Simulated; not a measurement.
```cif
data_pt
_symmetry_space_group_name_H-M 'P 1'
_symmetry_Int_Tables_number 1
_cell_length_a 2.7731
_cell_length_b 3.9218
_cell_length_c 62.3701
_cell_angle_alpha 90.000
_cell_angle_beta 90.000
_cell_angle_gamma 90.000
_cell_volume 678.32
loop_
_atom_site_label
_atom_site_type_symbol
_atom_site_fract_x
_atom_site_fract_y
_atom_site_fract_z
_atom_site_occupancy
Pt1 Pt 0.00000 0.00000 0.11223 1
Pt2 Pt 0.50000 0.50000 0.13446 1
Pt3 Pt 0.00000 0.00000 0.15670 1
Pt4 Pt 0.50000 0.50000 0.17893 1
Pt5 Pt 0.00000 0.00000 0.20116 1
Pt6 Pt 0.50000 0.50000 0.22339 1
Pt7 Pt 0.00000 0.00000 0.24562 1
Pt8 Pt 0.50000 0.50000 0.26785 1
Pt9 Pt 0.00000 0.00000 0.29008 1
Pt10 Pt 0.50000 0.50000 0.31231 1
Pt11 Pt 0.00000 0.00000 0.33455 1
Pt12 Pt 0.50000 0.50000 0.35678 1
Pt13 Pt 0.00000 0.00000 0.37901 1
Pt14 Pt 0.50000 0.50000 0.40124 1
Pt15 Pt 0.00000 0.00000 0.42347 1
Pt16 Pt 0.50000 0.50000 0.44570 1
Pt17 Pt 0.00000 0.00000 0.46793 1
Pt18 Pt 0.00000 0.00000 0.53207 1
Pt19 Pt 0.50000 0.50000 0.55430 1
Pt20 Pt 0.00000 0.00000 0.57653 1
Pt21 Pt 0.50000 0.50000 0.59876 1
Pt22 Pt 0.00000 0.00000 0.62099 1
Pt23 Pt 0.50000 0.50000 0.64322 1
Pt24 Pt 0.00000 0.00000 0.66545 1
Pt25 Pt 0.50000 0.50000 0.68769 1
Pt26 Pt 0.00000 0.00000 0.70992 1
Pt27 Pt 0.50000 0.50000 0.73215 1
Pt28 Pt 0.00000 0.00000 0.75438 1
Pt29 Pt 0.50000 0.50000 0.77661 1
Pt30 Pt 0.00000 0.00000 0.79884 1
Pt31 Pt 0.50000 0.50000 0.82107 1
Pt32 Pt 0.00000 0.00000 0.84330 1
Pt33 Pt 0.50000 0.50000 0.86554 1
Pt34 Pt 0.00000 0.00000 0.88777 1
_calc_subject 'Gap series from Pt(110) / 4.0 Å vacuum / Pt(110)'
_calc_method 'plane-wave DFT, PBE, PAW files; density and current solved under bias between two reservoirs (Landauer), atoms on ideal sites; PAW set soft_1 (and 2 further levels or steps)'
_calc_program 'unnamed code'
_calc_settings_of_one_run 'cutoff 420 eV, 7×5×1 k-mesh, Fermi-Dirac occupations, smearing width 0.1 eV, left face Pt(110), right face Pt(110), gap width 4 A, plane to plane, PAW set soft 1'
_calc_cost '2 runs, 73 min in all on 4 threads of Arm Neoverse V2, shared host (the runs of this entry)'
_calc_notes 'The program’s warnings: xc potential rough in thin density. On every other k-point the current at 4 Å differs by up to 2.4 % (at 0.4 V), a sign, though no proof, that the mesh serves. Spin-orbit coupling is left out, which matters for Pt.'
_calc_i_v_at_0p4_v_gap_4_a '0.4499 G0 per cell'
_calc_i_v_at_0p4_v_gap_5p5_a '0.03273 G0 per cell'
_calc_decay_constant_beta_between_the_two_widest_gaps '1.75 Å⁻¹'
_calc_apparent_barrier_2beta_2_8m_from_the_widest_gaps '2.91 eV'
```

[Logs are printed without paths, hosts, clocks, repeated set-up lines and the standing remarks that a program may print on its own settings, such as how far it seeks lower states.]

[Hosts, paths, dates, database ids (printed as entryN), source tags and the programs' standing remarks are cut or masked in the printed files.]
